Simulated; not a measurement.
# Ir(110) / 2 × (2 Au(110), 2 Ir(110)) / Ir(110): do interface resistances add?, part 2 of 2

Aim: resistance against the number of bilayers, first Ir(110) / 2 × (2 Au(110), 2 Ir(110)) / Ir(110).

unnamed code; plane-wave DFT, PBE, PAW files; ballistic transport by layer matching (Landauer), zero bias; PAW set soft_1.

So far. Step 4 (With 4 films, bilayers 4): The conductance of the junction is 5.2e14 S/m², 4.6 % under the 5.4e14 S/m² of the last finished run, within the error estimates, leads' steps apart, of 7.2 and 7.3 %. The estimate from the leads' steps, 1080 %, is larger still.

### Step 5. With 5 films, bilayers 5

The stack now holds 5 films; the k-mesh follows the cell, and the energies span -0.27 to 0.27 eV.

System of this step: Ir(110) / 5 × (2 Au(110), 2 Ir(110)) / Ir(110). The cell holds 30 atoms: 20 Ir and 10 Au. Cell: a = 2.715 Å, b = 3.839 Å, c = 43.417 Å, α = 90.0°, β = 90.0°, γ = 90.0°. It derives from Ir and Au. Regions: lead, 12 atoms (12 Ir); films, 18 atoms (10 Au and 8 Ir). The structure is stacked along c, and the current runs across the ab planes.

input.yaml

```yaml
crystal:
  lattice:
    - [2.7148657757, 0.0, 0.0]
    - [0.0, 3.8394, 0.0]
    - [0.0, 0.0, 43.4172442261]
  atoms:
    - { symbol: Ir, position: [0.0, 0.0, 0.0156324165] }
    - { symbol: Ir, position: [0.5, 0.5, 0.0468972494] }
    - { symbol: Ir, position: [0.0, 0.0, 0.0781620824] }
    - { symbol: Ir, position: [0.5, 0.5, 0.1094269153] }
    - { symbol: Ir, position: [0.0, 0.0, 0.1406917483] }
    - { symbol: Ir, position: [0.5, 0.5, 0.1719565812] }
    - { symbol: Au, position: [0.0, 0.0, 0.2063241647] }
    - { symbol: Au, position: [0.5, 0.5, 0.2437944988] }
[... 18 atom lines left out ...]
    - { symbol: Ir, position: [0.0, 0.0, 0.8905730847] }
    - { symbol: Ir, position: [0.5, 0.5, 0.9218379176] }
    - { symbol: Ir, position: [0.0, 0.0, 0.9531027506] }
    - { symbol: Ir, position: [0.5, 0.5, 0.9843675835] }
kpoints:
  mp_grid: { grid: [14, 10, 1] }
hamiltonian:
  xc: pbe
  pseudopotentials: { kind: paw, paw: { folder: soft_1 } }
scf:
  occupations: { method: fermi_dirac, width: 0.1 }
output:
  transmission:
    leads: [[0, 1]]
    kmesh: [26, 20]
    e_range: [-0.27, 0.27]
    de: 0.036
  write_potential: true
  write_density: true
  volumetric_format: npy
```

Launch:

```bash
> dft run input.yaml --threads 4 --pin off --max-ram 8192MiB --backend cpu --events-out ev --progress --plain --runs-dir out
```

Run time: 13 min. Hardware: 4 threads of Arm Neoverse V1, shared host; peak memory 5.7 GiB.

This step gave:

```
free energy                                                                : -370241.8548 eV
energy at zero smearing                                                    : -370241.3563 eV
Fermi energy                                                               : 23.81 eV
step of the lead's potential                                               : 38.8 meV
estimated errors of the lead's conductance                                 : 0, 4.4, 0 % (band edges, k-mesh, distance from neutral)
lead conductance per cell                                                  : 2.750 G₀
conductance of the junction                                                : 4.95e14 S/m²
junction conductance per cell                                              : 0.6660 G₀
estimated errors of the junction's conductance                             : 0.4, 0.7, 7.7, 17019, 0 % (energy step, band edges, k-mesh, leads' steps, distance from neutral)
area resistance that the stack adds (contact term taken off, spin by spin) : 1.531 fΩ m²
```

Per spin. Table of transmission, zone mean by energy, zero at the Fermi level:

| energy (eV) | transmission, zone mean |
| --- | --- |
| -0.270 | 0.635 |
| -0.234 | 0.620 |
| -0.198 | 0.608 |
| -0.162 | 0.631 |
| -0.126 | 0.580 |
| -0.090 | 0.627 |
| -0.054 | 0.649 |
| -0.018 | 0.675 |
| 0.018 | 0.672 |
| 0.054 | 0.685 |
| 0.090 | 0.618 |
| 0.126 | 0.606 |
| 0.162 | 0.616 |
| 0.198 | 0.627 |
| 0.234 | 0.606 |
| 0.270 | 0.554 |

The conductance of the junction is 5.0e14 S/m², 4.0 % under the 5.2e14 S/m² of the last finished run, within the error estimates, leads' steps apart, of 7.3 and 7.7 %. The estimate from the leads' steps, 17019 %, is larger still.

### Step 6. All levels side by side

Times are for 4 threads of Arm Neoverse V1, shared host. Results by setting:

| no. | bilayers | area resistance that the stack adds (contact term taken off, spin by spin) (fΩ m²) | conductance of the junction (S/m²) | time | memory (GiB) |
| --- | --- | --- | --- | --- | --- |
| 1 | 2 | 1.126 | 6.19e14 | 11 min | 2.2 |
| 2 | 3 | 1.362 | 5.40e14 | 7.4 min | 3.2 |
| 3 | 4 | 1.451 | 5.15e14 | 9.5 min | 4.3 |
| 4 | 5 | 1.531 | 4.95e14 | 13 min | 5.7 |

### Step 7. With 3 films

The same run once more with an input made wrong on purpose.

This step: plane-wave DFT, PBE, PAW files; ballistic transport by layer matching (Landauer), zero bias; changed: scf.mixing = {"algorithm": "anderson", "beta": 0.005, "ndim": 1}, scf.max_iter = 75; PAW set soft_1.

System of this step: Ir(110) / 3 × (2 Au(110), 2 Ir(110)) / Ir(110). The cell holds 22 atoms: 16 Ir and 6 Au. Cell: a = 2.715 Å, b = 3.839 Å, c = 31.480 Å, α = 90.0°, β = 90.0°, γ = 90.0°. It derives from Ir and Au. Regions: lead, 12 atoms (12 Ir); films, 10 atoms (6 Au and 4 Ir). The structure is stacked along c, and the current runs across the ab planes.

input.yaml

```yaml
crystal:
  lattice:
    - [2.7148657757, 0.0, 0.0]
    - [0.0, 3.8394, 0.0]
    - [0.0, 0.0, 31.480078087]
  atoms:
    - { symbol: Ir, position: [0.0, 0.0, 0.0215601893] }
    - { symbol: Ir, position: [0.5, 0.5, 0.064680568] }
    - { symbol: Ir, position: [0.0, 0.0, 0.1078009467] }
    - { symbol: Ir, position: [0.5, 0.5, 0.1509213254] }
    - { symbol: Ir, position: [0.0, 0.0, 0.194041704] }
    - { symbol: Ir, position: [0.5, 0.5, 0.2371620827] }
    - { symbol: Au, position: [0.0, 0.0, 0.2845617672] }
    - { symbol: Au, position: [0.5, 0.5, 0.3362407574] }
    - { symbol: Ir, position: [0.0, 0.0, 0.3836404418] }
    - { symbol: Ir, position: [0.5, 0.5, 0.4267608205] }
    - { symbol: Au, position: [0.0, 0.0, 0.4741605049] }
    - { symbol: Au, position: [0.5, 0.5, 0.5258394951] }
    - { symbol: Ir, position: [0.0, 0.0, 0.5732391795] }
    - { symbol: Ir, position: [0.5, 0.5, 0.6163595582] }
    - { symbol: Au, position: [0.0, 0.0, 0.6637592426] }
    - { symbol: Au, position: [0.5, 0.5, 0.7154382328] }
    - { symbol: Ir, position: [0.0, 0.0, 0.7628379173] }
    - { symbol: Ir, position: [0.5, 0.5, 0.805958296] }
    - { symbol: Ir, position: [0.0, 0.0, 0.8490786746] }
    - { symbol: Ir, position: [0.5, 0.5, 0.8921990533] }
    - { symbol: Ir, position: [0.0, 0.0, 0.935319432] }
    - { symbol: Ir, position: [0.5, 0.5, 0.9784398107] }
kpoints:
  mp_grid: { grid: [14, 10, 1] }
hamiltonian:
  xc: pbe
  pseudopotentials: { kind: paw, paw: { folder: soft_1 } }
scf:
  occupations: { method: fermi_dirac, width: 0.1 }
  mixing: { algorithm: anderson, beta: 0.005, ndim: 1 }
  max_iter: 75
output:
  transmission:
    leads: [[0, 1]]
    kmesh: [26, 20]
    e_range: [-0.27, 0.27]
    de: 0.036
  write_potential: true
  write_density: true
  volumetric_format: npy
```

Run time: 5.8 min. Hardware: 4 threads; peak memory 3.1 GiB.

Residual by cycle:

cycle, log10 residual and a bar from the least value:
```
        1        3.8 ##############################
        8        3.7 ###########################
       14        3.5 ########################
       21        3.4 #####################
       28        3.2 #################
       35        3.1 ##############
       41        3.0 ###########
       48        2.8 ########
       55        2.7 ######
       62        2.6 ####
       68        2.5 ##
       75        2.5
```

The run stopped without converging, so none of its numbers is a property of the system.

After 75 cycles the residual stands at 284, against 1021 at cycle 38 and a least value of 284. The cap of 75 cycles in the input ended the loop.

The program's message: “Error: did not converge after 75 iterations: dr2 = 2.84e2 (threshold 1.00e-7), under the density mixer `anderson`; raise `scf.max_iter`, which need not help a stalled SCF, or adjust the mixing (`scf.m …”

The fault put into the input: mixing far too weak (scf.mixing).

### Step 8. Summary of results

| Item | Value |
| --- | --- |
| area resistance, 2 films | 1.13 fΩ m² |
| area resistance, 3 films | 1.36 fΩ m² |
| area resistance, 4 films | 1.45 fΩ m² |
| area resistance, 5 films | 1.53 fΩ m² |

**Reading.** The stack adds 1.1 fΩ m² with 2 films and 1.5 fΩ m² with 5. From 3 films on no step exceeds the two runs' error estimates together, so further interfaces add little that these runs resolve. Atoms sit on ideal sites and aren't relaxed. Spin-orbit coupling is left out, which matters for Au and Ir. A lead's potential steps by up to 40 meV from period to period, which the log calls too much, so longer leads could move the result. The program's estimate of the error from the leads' steps alone runs to 17019 %. Au(110) is compressed by 5.9 % in plane to fit Ir(110), at its own atomic volume.

[Logs are printed without paths, hosts, clocks, repeated set-up lines and the standing remarks that a program may print on its own settings, such as how far it seeks lower states.]

[Hosts, paths, dates, database ids (printed as entryN), source tags and the programs' standing remarks are cut or masked in the printed files.]
